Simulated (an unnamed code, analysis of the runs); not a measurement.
# From contact to tunnelling in a linear Bi chain, part 4 of 4

How fast does the current decay across a gap in a linear Bi chain?

unnamed code; DFT PBE, plane waves, PAW; relaxation of a chain's period (the session's first sound run).

So far, conductance of the junction (G₀): step 4 (transmission, stretch of the bond -0.2 Å) 2.92; step 8 (stretch of the bond 1.2 Å) 0.916; step 9 (stretch of the bond 1.8 Å) 0.290; step 11 (stretch of the bond 2.5 Å) 0.0671; step 12 (stretch of the bond 3.3 Å) 0.0121.

## (13) The open system, stretch of the bond 4.2 Å

Level of this step: DFT PBE, plane waves, PAW; transmission of a junction in a chain (unnamed code).

The bond is now opened by 4.2 Å, the other bonds kept.

The cell differs from the one that the last finished run ended in (c 37.561 → 38.461 Å).

Contents of input.yaml:

```yaml
crystal:
  lattice:
    - [7.5, 0.0, 0.0]
    - [0.0, 7.5, 0.0]
    - [0.0, 0.0, 38.4608874262]
  atoms:
    - { symbol: Bi, position: [0.5, 0.5, 0.0] }
    - { symbol: Bi, position: [0.5, 0.5, 0.074233179] }
    - { symbol: Bi, position: [0.5, 0.5, 0.148466359] }
    - { symbol: Bi, position: [0.5, 0.5, 0.222699538] }
    - { symbol: Bi, position: [0.5, 0.5, 0.296932717] }
    - { symbol: Bi, position: [0.5, 0.5, 0.371165896] }
    - { symbol: Bi, position: [0.5, 0.5, 0.554600924] }
    - { symbol: Bi, position: [0.5, 0.5, 0.628834104] }
    - { symbol: Bi, position: [0.5, 0.5, 0.703067283] }
    - { symbol: Bi, position: [0.5, 0.5, 0.777300462] }
    - { symbol: Bi, position: [0.5, 0.5, 0.851533641] }
    - { symbol: Bi, position: [0.5, 0.5, 0.925766821] }
kpoints:
  mp_grid: { grid: [1, 1, 4] }
scf:
  occupations: { method: fermi_dirac, width: 0.05 }
hamiltonian:
  xc: pbe
output:
  transmission:
    e_range: [-2, 2]
    de: 0.035
    kmesh: [1, 1]
    reduced_basis: true
    leads: [[11, 0]]
  dos: { projected: true, e_range: [-4, 3] }
  write_potential: true
  write_density: true
  volumetric_format: npy
```

The run is started by

```
dft run input.yaml --threads 4 --pin off --max-ram 8192MiB --backend cpu --events-out ev --progress --plain --runs-dir out
```

Numbers of over 12 decimals in the logs are rounded to 6 here.

Log:

```text
[...]
Crystal: 12 atoms, lattice volume = 2163.425 Å³
Basis set: ecut = 420 eV, 42377 PW (Γ)
Bands: 108, of which v1, the nominal top of the filled ones, is band 90 counted from 1 (89 counted from 0)
Symmetry: 16 space group operations
[...]
k-points: 3 of 4
[...]
basis      : 497 plane waves across, 48 finite elements along
  points     : 1, standing for a mesh of 1 x 1
[...]
filled         : 48.9 meV under the level at which it is neutral
    channels       : 3.000000e0 a spin
[...]
junction   : crystal 0 to crystal 0, -1.43 to 34.18 Å
    transmission   : 1.761870e-3 a spin
[...]
conductance    : 2.4436e11 S/m² at 300 K (2.4455e11 on every other energy)
[...]
resistance     : 4.0899e0 Ω µm² beyond half of each lead's own
[key lines of the parts left out:]
SCF converged after 11 iterations
Free energy (F): -148743.750571 eV
Fermi energy:    -1.728056 eV
```

Wall time 39 s (4 threads of Intel Xeon Platinum 8488C (Sapphire Rapids), shared host); peak memory 3.6 GiB; 2.4 min of CPU time.

Table of transmission, one spin by energy, zero at the Fermi level:

| energy (eV) | transmission, one spin |
| --- | --- |
| -2.000 | 1.5e-4 |
| -1.895 | 1.7e-4 |
| -1.790 | 2.0e-4 |
| -1.685 | 2.3e-4 |
| -1.615 | 2.5e-4 |
| -1.510 | 2.8e-4 |
| -1.405 | 3.2e-4 |
| -1.300 | 3.6e-4 |
| -1.195 | 4.1e-4 |
| -1.090 | 4.7e-4 |
| -0.985 | 5.4e-4 |
| -0.915 | 5.8e-4 |
| -0.810 | 6.6e-4 |
| -0.705 | 7.5e-4 |
| -0.600 | 8.5e-4 |
| -0.495 | 9.7e-4 |
| -0.390 | 0.00110 |
| -0.285 | 0.00126 |
| -0.215 | 0.00137 |
| -0.110 | 0.00156 |
| -0.005 | 0.00176 |
| 0.100 | 0.00199 |
| 0.205 | 0.00223 |
| 0.310 | 0.00250 |
| 0.415 | 0.00280 |
| 0.485 | 0.00303 |
| 0.590 | 0.00340 |
| 0.695 | 0.00382 |
| 0.800 | 0.00431 |
| 0.905 | 0.00488 |
| 1.010 | 0.00552 |
| 1.115 | 0.00627 |
| 1.185 | 0.00682 |
| 1.290 | 0.00776 |
| 1.395 | 0.00886 |
| 1.500 | 0.0101 |
| 1.605 | 0.0117 |
| 1.710 | 0.0135 |
| 1.815 | 0.0157 |
| 1.885 | 0.0174 |

The conductance is 0.00177 G₀, with 3 channels a spin open in the lead. The conductance is 0.15 times that of the last run that gave one. The lead's Hamiltonian steps by 1.7 meV, which the program lets pass, though it counts in the error estimate. The largest term of the program's error estimate is 6 %.

## (14) The series together

Times are for 4 threads of Intel Xeon Platinum 8488C (Sapphire Rapids), shared host. Results by setting:

| no. | stretch of the bond (Å) | conductance at 300 K (G₀) | time | memory (GiB) |
| --- | --- | --- | --- | --- |
| 1 | -0.2 | 2.922 | 33 s | 3.2 |
| 2 | 0.3 | 2.782 | 33 s | 3.3 |
| 3 | 0.7 | 1.959 | 36 s | 3.3 |
| 4 | 1.2 | 0.9159 | 36 s | 3.3 |
| 5 | 1.8 | 0.2903 | 39 s | 3.4 |
| 6 | 2.5 | 0.06712 | 36 s | 3.4 |
| 7 | 3.3 | 0.01212 | 41 s | 3.5 |
| 8 | 4.2 | 0.001774 | 39 s | 3.6 |

The runs together. The transmission by energy, zero at the Fermi level:

| energy (eV) | -0.2 | 0.3 | 1.2 | 1.8 | 3.3 | 4.2 |
| --- | --- | --- | --- | --- | --- | --- |
| -2.0000 | 0.979 | 0.935 | 0.280 | 0.0703 | 0.00155 | 1.5e-4 |
| -1.7550 | 0.980 | 0.941 | 0.309 | 0.0822 | 0.00199 | 2.1e-4 |
| -1.5100 | 1.34 | 1.08 | 0.339 | 0.0948 | 0.00253 | 2.8e-4 |
| -1.2650 | 2.54 | 2.05 | 0.421 | 0.118 | 0.00332 | 3.8e-4 |
| -0.9850 | 2.75 | 2.44 | 0.530 | 0.148 | 0.00448 | 5.4e-4 |
| -0.7400 | 2.80 | 2.53 | 0.604 | 0.176 | 0.00575 | 7.2e-4 |
| -0.4950 | 2.84 | 2.61 | 0.675 | 0.207 | 0.00736 | 9.7e-4 |
| -0.2500 | 2.90 | 2.72 | 0.792 | 0.247 | 0.00948 | 0.00131 |
| -0.0050 | 2.92 | 2.78 | 0.916 | 0.290 | 0.0121 | 0.00176 |
| 0.1000 | 2.92 | 2.79 | 0.945 | 0.304 | 0.0132 | 0.00199 |
| 0.1350 | 2.92 | 2.79 | 0.950 | 0.307 | 0.0136 | 0.00207 |
| 0.2050 | 2.92 | 2.79 | 0.954 | 0.313 | 0.0144 | 0.00223 |
| 0.2400 | 2.92 | 2.79 | 0.954 | 0.316 | 0.0148 | 0.00232 |
| 0.4850 | 2.91 | 2.76 | 0.932 | 0.329 | 0.0179 | 0.00303 |
| 0.7650 | 2.90 | 2.73 | 0.926 | 0.347 | 0.0224 | 0.00414 |
| 1.0100 | 2.89 | 2.73 | 0.940 | 0.368 | 0.0274 | 0.00552 |
| 1.2550 | 2.88 | 2.70 | 0.927 | 0.383 | 0.0337 | 0.00743 |
| 1.3600 | 2.87 | 2.67 | 0.903 | 0.384 | 0.0367 | 0.00847 |
| 1.5000 | 2.84 | 2.61 | 0.855 | 0.383 | 0.0414 | 0.0101 |
| 1.7450 | 2.67 | 2.32 | 0.734 | 0.369 | 0.0513 | 0.0142 |

## (15) Fit

This step: exponential fit of the tunnelling conductance (analysis of the runs above).

A straight line through the logarithm tests for exponential decay.

Table of conductance of the junction by stretch of one bond:

| stretch of one bond (Å) | conductance of the junction (G₀) |
| --- | --- |
| 1.800 | 0.290 |
| 2.500 | 0.0671 |
| 3.300 | 0.0121 |
| 4.200 | 0.00177 |

Least-squares line through the logarithm of the conductance of the junction (ln values against stretch of one bond). The fit:

| slope | intercept | r.m.s. residual | points |
| --- | --- | --- | --- |
| -2.126 | 2.601 | 0.008968 | 4 |

By hand, from the two widest gaps: β = ln(0.0121 / 0.00177) / 0.9 Å = 2.13 per Å. With G ∝ exp(−2κd), κ = 1.067 Å⁻¹, and a flat barrier of ħ²κ²/2m = 3.81 eV·Å² × κ² = 4.34 eV would give it.

## (16) A varied input: output.transmission.reduced_basis = false

This step: DFT PBE, plane waves, PAW; transmission of a junction in a chain; changed: output.transmission.reduced_basis = false (unnamed code).

The atoms of the transmission run (1.2 Å) are kept and the input is varied, to see whether the result depends on it.

Contents of input.yaml:

```yaml
crystal:
  lattice:
    - [7.5, 0.0, 0.0]
    - [0.0, 7.5, 0.0]
    - [0.0, 0.0, 35.4608874262]
  atoms:
    - { symbol: Bi, position: [0.5, 0.5, 0.0] }
    - { symbol: Bi, position: [0.5, 0.5, 0.080513325] }
    - { symbol: Bi, position: [0.5, 0.5, 0.16102665] }
    - { symbol: Bi, position: [0.5, 0.5, 0.241539975] }
    - { symbol: Bi, position: [0.5, 0.5, 0.3220533] }
    - { symbol: Bi, position: [0.5, 0.5, 0.402566625] }
    - { symbol: Bi, position: [0.5, 0.5, 0.51692005] }
    - { symbol: Bi, position: [0.5, 0.5, 0.597433375] }
    - { symbol: Bi, position: [0.5, 0.5, 0.6779467] }
    - { symbol: Bi, position: [0.5, 0.5, 0.758460025] }
    - { symbol: Bi, position: [0.5, 0.5, 0.83897335] }
    - { symbol: Bi, position: [0.5, 0.5, 0.919486675] }
kpoints:
  mp_grid: { grid: [1, 1, 4] }
scf:
  occupations: { method: fermi_dirac, width: 0.05 }
hamiltonian:
  xc: pbe
output:
  transmission:
    e_range: [-2, 2]
    de: 0.035
    kmesh: [1, 1]
    reduced_basis: false
    leads: [[11, 0]]
  dos: { projected: true, e_range: [-4, 3] }
  write_potential: true
  write_density: true
  volumetric_format: npy
```

Log:

```text
[...]
Crystal: 12 atoms, lattice volume = 1994.675 Å³
Basis set: ecut = 420 eV, 39039 PW (Γ)
Bands: 108, of which v1, the nominal top of the filled ones, is band 90 counted from 1 (89 counted from 0)
Symmetry: 16 space group operations
[...]
k-points: 3 of 4
[...]
SCF iter   1: F=—  HF=-148744.007243 eV  |F-HF|=—  |Δ(HF+E_count)|=         —  Δρ=2.02e-3  dr2=1.18e0  ethr=1.77e-3  ⟨swp⟩=6.7  Hψ=1161  notcnv=0  defer=1
[...]
SCF iter  11: F=-148743.961019 eV  HF=-148743.961019 eV  |F-HF|=5.82e-10  |Δ(HF+E_count)|=   3.26e-9  Δρ=2.88e-7  dr2=4.28e-9  ethr=5.56e-11  ⟨swp⟩=4.0  Hψ=713  notcnv=0
SCF 1 converged in 11 iterations: F = -148743.961019 eV  dr2 = 4.28e-9
[...]
transmission: 9 of 65 steps passed
transmission: 15 of 65 steps passed
[...]
transmission: 65 of 65 steps passed
[...]
SCF converged after 11 iterations
Free energy (F): -148743.961019 eV
[...]
Internal energy: -148743.818753 eV  (E = F + TS)
E sigma→0 (E₀):  -148743.889886 eV
Entropy (-TS):   -0.142266 eV (-11.855 meV/atom)
Fermi energy:    -1.523472 eV
[...]
--- Band table (eV) ---
  k-point 0: bands = [... 86 lower, -2.0099, -1.8644, -1.8644, -1.6007, -1.6007, -1.0925, -1.0925, -0.7966, ... 14 higher]
  k-point 1: bands = [... 86 lower, -1.9099, -1.9099, -1.7569, -1.5445, -1.5445, -1.1567, -1.1567, -0.7327, ... 14 higher]
  k-point 2: bands = [... 86 lower, -1.9522, -1.9522, -1.4852, -1.4852, -1.4850, -1.2213, -1.2213, -0.8976, ... 14 higher]
--- Transmission ---
  basis      : 497 plane waves across, 65 finite elements along
  points     : 1, standing for a mesh of 1 x 1
[...]
filled         : 23.3 meV under the level at which it is neutral
    channels       : 3.000000e0 a spin
[...]
junction   : crystal 0 to crystal 0, -1.43 to 31.18 Å
    transmission   : 9.158893e-1 a spin
    conductance    : 1.2616e14 S/m² at 300 K (1.2617e14 on every other energy)
[...]
resistance     : 5.5067e-3 Ω µm² beyond half of each lead's own
```

Run time: 4.4 min. Hardware: 4 threads; peak memory 3.3 GiB.

This step gave:

| Item | Value |
| --- | --- |
| energy at zero smearing | -148743.8899 eV |
| transmission at the energy nearest the Fermi level, one spin | 0.9159 |
| step of the lead's Hamiltonian | 19.2 meV |
| conductance of the junction | 0.9159 G₀ |

The transmission, one spin by energy, zero at the Fermi level:

| energy (eV) | transmission, one spin |
| --- | --- |
| -2.00 | 0.280 |
| -1.90 | 0.293 |
| -1.79 | 0.305 |
| -1.69 | 0.317 |
| -1.58 | 0.329 |
| -1.48 | 0.350 |
| -1.37 | 0.388 |
| -1.23 | 0.433 |
| -1.12 | 0.473 |
| -1.02 | 0.516 |
| -0.92 | 0.555 |
| -0.81 | 0.587 |
| -0.70 | 0.613 |
| -0.60 | 0.641 |
| -0.49 | 0.675 |
| -0.39 | 0.719 |
| -0.28 | 0.773 |
| -0.18 | 0.831 |
| -0.07 | 0.886 |
| -0.01 | 0.916 |
| 0.07 | 0.937 |
| 0.17 | 0.953 |
| 0.20 | 0.954 |
| 0.28 | 0.952 |
| 0.38 | 0.943 |
| 0.48 | 0.932 |
| 0.59 | 0.925 |
| 0.69 | 0.924 |
| 0.80 | 0.927 |
| 0.91 | 0.934 |
| 1.01 | 0.940 |
| 1.11 | 0.941 |
| 1.22 | 0.932 |
| 1.36 | 0.903 |
| 1.47 | 0.868 |
| 1.57 | 0.826 |
| 1.68 | 0.775 |
| 1.78 | 0.709 |
| 1.89 | 0.591 |
| 1.99 | 0.594 |

It took 4.4 min against 36 s for the run it varies, and the conductance is 0.916 G₀ against 0.916 G₀.

The transmission at the energy nearest the Fermi level, one spin, channels at the energy nearest the Fermi level, one spin, step of the lead's Hamiltonian and conductance of the lead as this run defines it stay within 0.2 % plus 0.001 of the run it varies.

## (17) A repeat with changed settings

This step: DFT PBE, plane waves, PAW; transmission of a junction in a chain; changed: output.transmission.leads = [[0, 15]], scf.max_iter = 80 (unnamed code).

The input of the transmission run (1.2 Å) is made doubtful on purpose.

Changes to input.yaml since step 16:

```diff
@@ -22,2 +22,3 @@
   occupations: { method: fermi_dirac, width: 0.05 }
+  max_iter: 80
 hamiltonian:
@@ -29,4 +30,4 @@
     kmesh: [1, 1]
-    reduced_basis: false
-    leads: [[11, 0]]
+    reduced_basis: true
+    leads: [[0, 15]]
   dos: { projected: true, e_range: [-4, 3] }
```

Log:

```text
Error: inconsistent input (output.transmission.leads, crystal): the lead [0, 15] names a site that the cell does not have: it has 12, counted from 0.
List the leads and leave barriers out. Name each by two sites of one ion a step apart, counted from 0. A search, which can't tell a lead from a barrier or a film with its gap, finds:
  [11, 0]  Bi1, period 2.8551 Å from a height of 31.18 Å
```

It took 0.06 s on 4 threads; peak memory 0.12 GiB.

The program refused the input before any cycle.

The program's message: “Error: inconsistent input (output.transmission.leads, crystal): the lead [0, 15] names a site that the cell does not have: it has 12, counted from 0.”

The change that led to it: output.transmission.leads = [[0, 15]].

## (18) Outcome

| Property | Result |
| --- | --- |
| conductance, bond stretched by -0.2 Å | 2.92 G₀ |
| conductance, bond stretched by 0.3 Å | 2.78 G₀ |
| conductance, bond stretched by 0.7 Å | 1.96 G₀ |
| conductance, bond stretched by 1.2 Å | 0.916 G₀ |
| conductance, bond stretched by 1.8 Å | 0.290 G₀ |
| conductance, bond stretched by 2.5 Å | 0.0671 G₀ |
| conductance, bond stretched by 3.3 Å | 0.0121 G₀ |
| conductance, bond stretched by 4.2 Å | 0.00177 G₀ |
| mean slope of −ln G over the 4 widest gaps | 2.13 per Å, one decade in 1.08 Å |

The conductance falls from 2.92 G₀ to 0.00177 G₀ as the bond goes from -0.2 to 4.2 Å of stretch. If the last points tunnel through a flat barrier, the slope of 2.13 per Å, fitted over the 4 widest gaps, answers to an apparent barrier of 4.3 eV; this is no work function, since the chain's confinement and orbital character enter. The other bonds were kept at the relaxed length, so the jump to contact of a real chain is absent. Transport is coherent and elastic here: the atoms are frozen, so scattering by vibrations plays no part. Spin-orbit coupling is left out, which matters for the bands of heavy atoms. The lead's cell of one atom keeps the chain straight and evenly spaced; a zigzag or dimerised form may lie lower.

[Logs are printed without paths, hosts, clocks, repeated set-up lines and the standing remarks that a program may print on its own settings, such as how far it seeks lower states.]

[Hosts, paths, dates, database ids (printed as entryN), source tags and the programs' standing remarks are cut or masked in the printed files.]
